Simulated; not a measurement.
# Y2ScSi6 (Y on 67 % of the Sc sites, one arrangement): spectral function in the small cell's zone, part 2 of 3

How much of the parent's band structure survives the second element in Y2ScSi6 (Y on 67 % of the Sc sites, one arrangement)?

DFT, PBE, plane-wave PAW, default files, scalar-relativistic.

So far: The structure; Relaxation; Effective bands.

The structure was built from a prototype and need not be the compound's stable phase.

## (3) Effective bands (continued)

The intensity has structure finer than the step of the table below, so its rows give means over 1 eV, whole bins alone (the curve runs from -30.0 to 1.43 eV). Peaks (eV: height): Y L-beta2 -1.9: 100.0; Sc L-alpha -0.5: 99.8; Si K-beta -4.0: 100.0; Si K-beta, E along x -4.8: 92.0; Si K-beta, E along y -4.8: 92.0.

Shapes are the site's partial DOS without matrix elements, which overweights lines from ligand s bands. Intensity against emission energy less the core level's binding energy, zero at the Fermi level; means over each step; values in % of the unpolarised maximum:

```
emission energy less the core level's binding energy (eV)  Y L-beta2  Sc L-alpha  Si K-beta  Si K-beta, E along x  Si K-beta, E along y  Si K-beta, E along z  Si L2,3
                                                      -29      0.475      0.0730      0.630                 0.572                 0.588                 0.731    0.389
                                                      -28      0.523      0.0819      0.689                 0.628                 0.644                 0.795    0.434
                                                      -27      0.545      0.0865      0.598                 0.560                 0.567                 0.666    0.416
                                                      -26      0.592       0.100      0.618                 0.590                 0.588                 0.677    0.462
                                                      -25      0.695       0.132      0.845                 0.800                 0.790                 0.946    0.614
                                                      -24      0.882       0.213       1.49                  1.38                  1.36                  1.74     1.03
                                                      -23       1.11       0.366       2.58                  2.35                  2.30                  3.09     1.86
                                                      -22       1.16       0.357       2.42                  2.22                  2.17                  2.88     1.75
                                                      -21       1.09       0.234       1.41                  1.35                  1.32                  1.56     1.16
                                                      -20       1.09       0.193      0.942                 0.958                 0.948                 0.918     1.05
                                                      -19       1.18       0.197      0.815                 0.880                 0.874                 0.688     1.19
                                                      -18       1.37       0.222      0.833                 0.944                 0.940                 0.615     1.50
                                                      -17       1.65       0.268      0.948                  1.12                  1.11                 0.614     2.05
                                                      -16       2.10       0.342       1.17                  1.43                  1.43                 0.661     3.08
                                                      -15       2.86       0.476       1.60                  2.02                  2.02                 0.757     5.40
                                                      -14       4.28       0.779       2.56                  3.37                  3.37                 0.934     13.2
                                                      -13       7.17        1.71       5.18                  7.13                  7.12                  1.28     42.1
                                                      -12       12.0        4.19       10.6                  15.0                  15.0                  1.71     83.9
                                                      -11       16.5        7.41       15.8                  22.7                  22.7                  2.06     97.5
                                                      -10       17.5        6.88       17.2                  24.6                  24.5                  2.56     68.1
                                                       -9       18.2        7.16       23.0                  32.7                  32.6                  3.75     58.0
                                                       -8       19.7        7.75       27.4                  37.7                  37.7                  6.64     51.8
                                                       -7       22.9        8.51       34.3                  42.9                  43.0                  16.9     34.8
                                                       -6       31.1        13.3       58.5                  66.2                  66.3                  43.0     25.7
                                                       -5       44.6        23.3       86.5                  88.8                  88.8                  81.8     19.3
                                                       -4       64.2        39.3       98.4                  74.8                  74.9                   145     9.68
                                                       -3       86.0        66.0       73.5                  35.9                  35.9                   149     6.24
                                                       -2       98.5        89.4       41.4                  20.6                  20.6                  82.9     10.1
                                                       -1       88.6        95.2       32.7                  23.3                  23.5                  50.7     23.2
                                                        0       58.1        66.6       24.3                  19.5                  19.6                  31.1     26.7
```

Sums over each group's atoms; left-over states aren't shared out by site. Site centres, by row:

```
group  element  shell  occupied states  centre of occupied part (eV)  centre up to the window's top (eV)
   Y1        Y     5s            0.718                        -7.682                              -3.555
   Y1        Y     4p            11.61                        -22.58                              -22.58
   Y1        Y     4d            4.978                        -3.607                              -1.283
  Sc2       Sc     4s           0.7186                        -7.402                              -2.588
  Sc2       Sc     3p            11.84                        -28.48                              -28.48
  Sc2       Sc     3d            4.185                        -2.808                              0.2056
   Y3        Y     5s           0.3619                        -7.836                              -3.597
   Y3        Y     4p            5.788                        -22.54                              -22.54
   Y3        Y     4d            2.546                          -3.7                              -1.458
   Y4        Y     5s           0.3587                        -7.712                              -3.273
   Y4        Y     4p            5.802                        -22.59                              -22.59
   Y4        Y     4d            2.495                         -3.63                              -1.288
  Si7       Si     3s            8.589                        -9.142                              -7.286
  Si7       Si     3p            23.77                        -5.295                              -4.379
  Si9       Si     3s            4.299                        -9.145                              -7.273
  Si9       Si     3p            11.89                        -5.299                              -4.388
```

Window up to 2.4 eV. Shell moments, by row:

```
element  shell  occupied states an atom  centre of occupied part (eV)  rms width of occupied part (eV)  centre up to the window's top (eV)  rms width up to the window's top (eV)
     Sc     4s                   0.3593                        -7.402                             4.61                              -2.588                                  5.467
     Sc     3p                    5.921                        -28.48                          0.07272                              -28.48                                0.07272
     Sc    4p*                   0.2655                        -3.296                            3.604                            -0.03115                                  3.119
     Sc     3d                    2.093                        -2.808                            2.818                              0.2056                                  2.641
     Si     3s                    1.074                        -9.143                            3.723                              -7.282                                  5.254
     Si     3p                    2.972                        -5.296                            3.769                              -4.382                                  4.172
      Y     5s                   0.3597                        -7.728                            4.739                              -3.492                                  5.895
      Y     4p                    5.799                        -22.57                            0.111                              -22.57                                  0.111
      Y    5p*                   0.3746                        -4.376                              3.9                             -0.8475                                   3.86
      Y     4d                    2.505                        -3.636                            3.389                              -1.327                                  3.614
```

Recipe: projected DOS times atomic cross section and asymmetry factor (linear light, 30° from the polarisation), occupied states only, Fermi edge at 300 K, a Lorentzian width of 0.2 eV growing by 0.08 eV per eV of binding energy, and a resolution of 0.3 eV. Curves are cut 10 eV under the photon energy, above any shell that the free atom's threshold puts out of reach, or at the lower edge of the window: 11.2 eV at 21.2 eV, 30 eV at 100 eV, 30 eV at 900 eV, 30 eV at 1486.7 eV and 30 eV at 5950 eV. A star in tables and legends marks shells that hold the states left over by the projection (1.2 % of the filled ones), a stand-in for orbitals that the files don't project on. Matrix elements of the solid and inelastic losses aren't modelled, nor non-dipole terms, which matter above 3 keV.

Share of each shell in the spectrum's area (%), by photon energy:

```
shell  21.2 eV  100 eV  900 eV  1486.7 eV  5950 eV
Sc 3p      0.0    22.5    21.8       17.0      7.4
Sc 3d     18.1    16.7     0.5        0.2      0.0
Si 3s      3.1    15.2    10.1       10.5     13.0
Si 3p      8.9    34.3     5.7        3.5      0.9
 Y 4p      0.0     9.2    54.4       63.3     75.6
 Y 4d     69.3     1.5     6.7        4.7      1.3
```

Cross sections used, in Mb an electron:

```
shell  21.2 eV  100 eV  900 eV  1486.7 eV  5950 eV
Sc 3p        -    0.22  0.0056     0.0015   2.0e-5
Sc 3d      3.1    0.33  3.7e-4     5.7e-5   1.7e-7
Si 3s     0.13   0.076  0.0016     5.3e-4   1.6e-5
Si 3p     0.15   0.070  4.1e-4     8.8e-5   7.5e-7
 Y 4p        -   0.062  0.0055     0.0021   6.8e-5
 Y 4d      4.2   0.028  0.0017     4.0e-4   3.3e-6
```

States with weight above 0.08 nearest the zero at Γ of the zone, within the window kept, -9.0 to 2.7 eV (levels that the program groups as degenerate share a row):

```
E (eV)  weight, total
 -3.44           0.97
 -3.44           0.99
 -3.28           0.98
 -2.04           0.97
  0.38           0.99
  1.10           0.94
  1.15           0.96
  2.04           0.77
  2.06           0.81
  2.65           0.57
```

States with weight above 0.08 nearest the zero at M of the zone, within the window kept, -9.0 to 2.7 eV (levels that the program groups as degenerate share a row):

```
E (eV)  weight, total
 -4.30           0.97
 -3.34           0.98
 -2.74           0.98
  0.38           0.98
  1.05           0.92
  1.90           0.09
  2.27           0.90
  2.61           0.86
```

States with weight above 0.08 nearest the zero at K of the zone, within the window kept, -9.0 to 2.7 eV (levels that the program groups as degenerate share a row):

```
E (eV)  weight, total
 -2.37           0.50
 -2.29           0.49
 -2.29           0.49
  0.73           0.44
  0.77           0.47
  0.84           0.47
  0.85           0.48
  1.35           0.42
  1.50           0.34
  1.67           0.12
```

States with weight above 0.08 nearest the zero at A of the zone, within the window kept, -9.0 to 2.7 eV (levels that the program groups as degenerate share a row):

```
E (eV)  weight, total
 -6.79           0.98
 -2.67           0.99
 -2.67           0.99
 -1.02           0.97
 -1.01           0.97
  0.47           0.91
  0.47           0.93
  1.54           0.99
  1.90           0.80
```

The largest force component on a free atom is 0.010 eV/Å, so the atoms are at rest for these settings too. At the Fermi level the DOS is 9.39 states/eV a cell, and on the broadened curves Si 3p holds 36 % of the total there.

Cost of the run (SCF, states at listed k-points, fields at the nuclei and DOS, PBE, Y2ScSi6, 18 atoms, k-mesh 6×6×6, cutoff 420 eV): 47 s of wall time on 4 threads of Arm Neoverse V1, shared host.

(Continued in part 3 of 3.)

[Logs are printed without paths, hosts, clocks, repeated set-up lines and the standing remarks that a program may print on its own settings, such as how far it seeks lower states.]

[Hosts, paths, dates, database ids (printed as entryN), source tags and the programs' standing remarks are cut or masked in the printed files.]

[Maps of the electrostatic potential energy from the program leave out the sawtooth potential of an applied field or a dipole correction, so their vacuum need not be flat; work functions include it.]
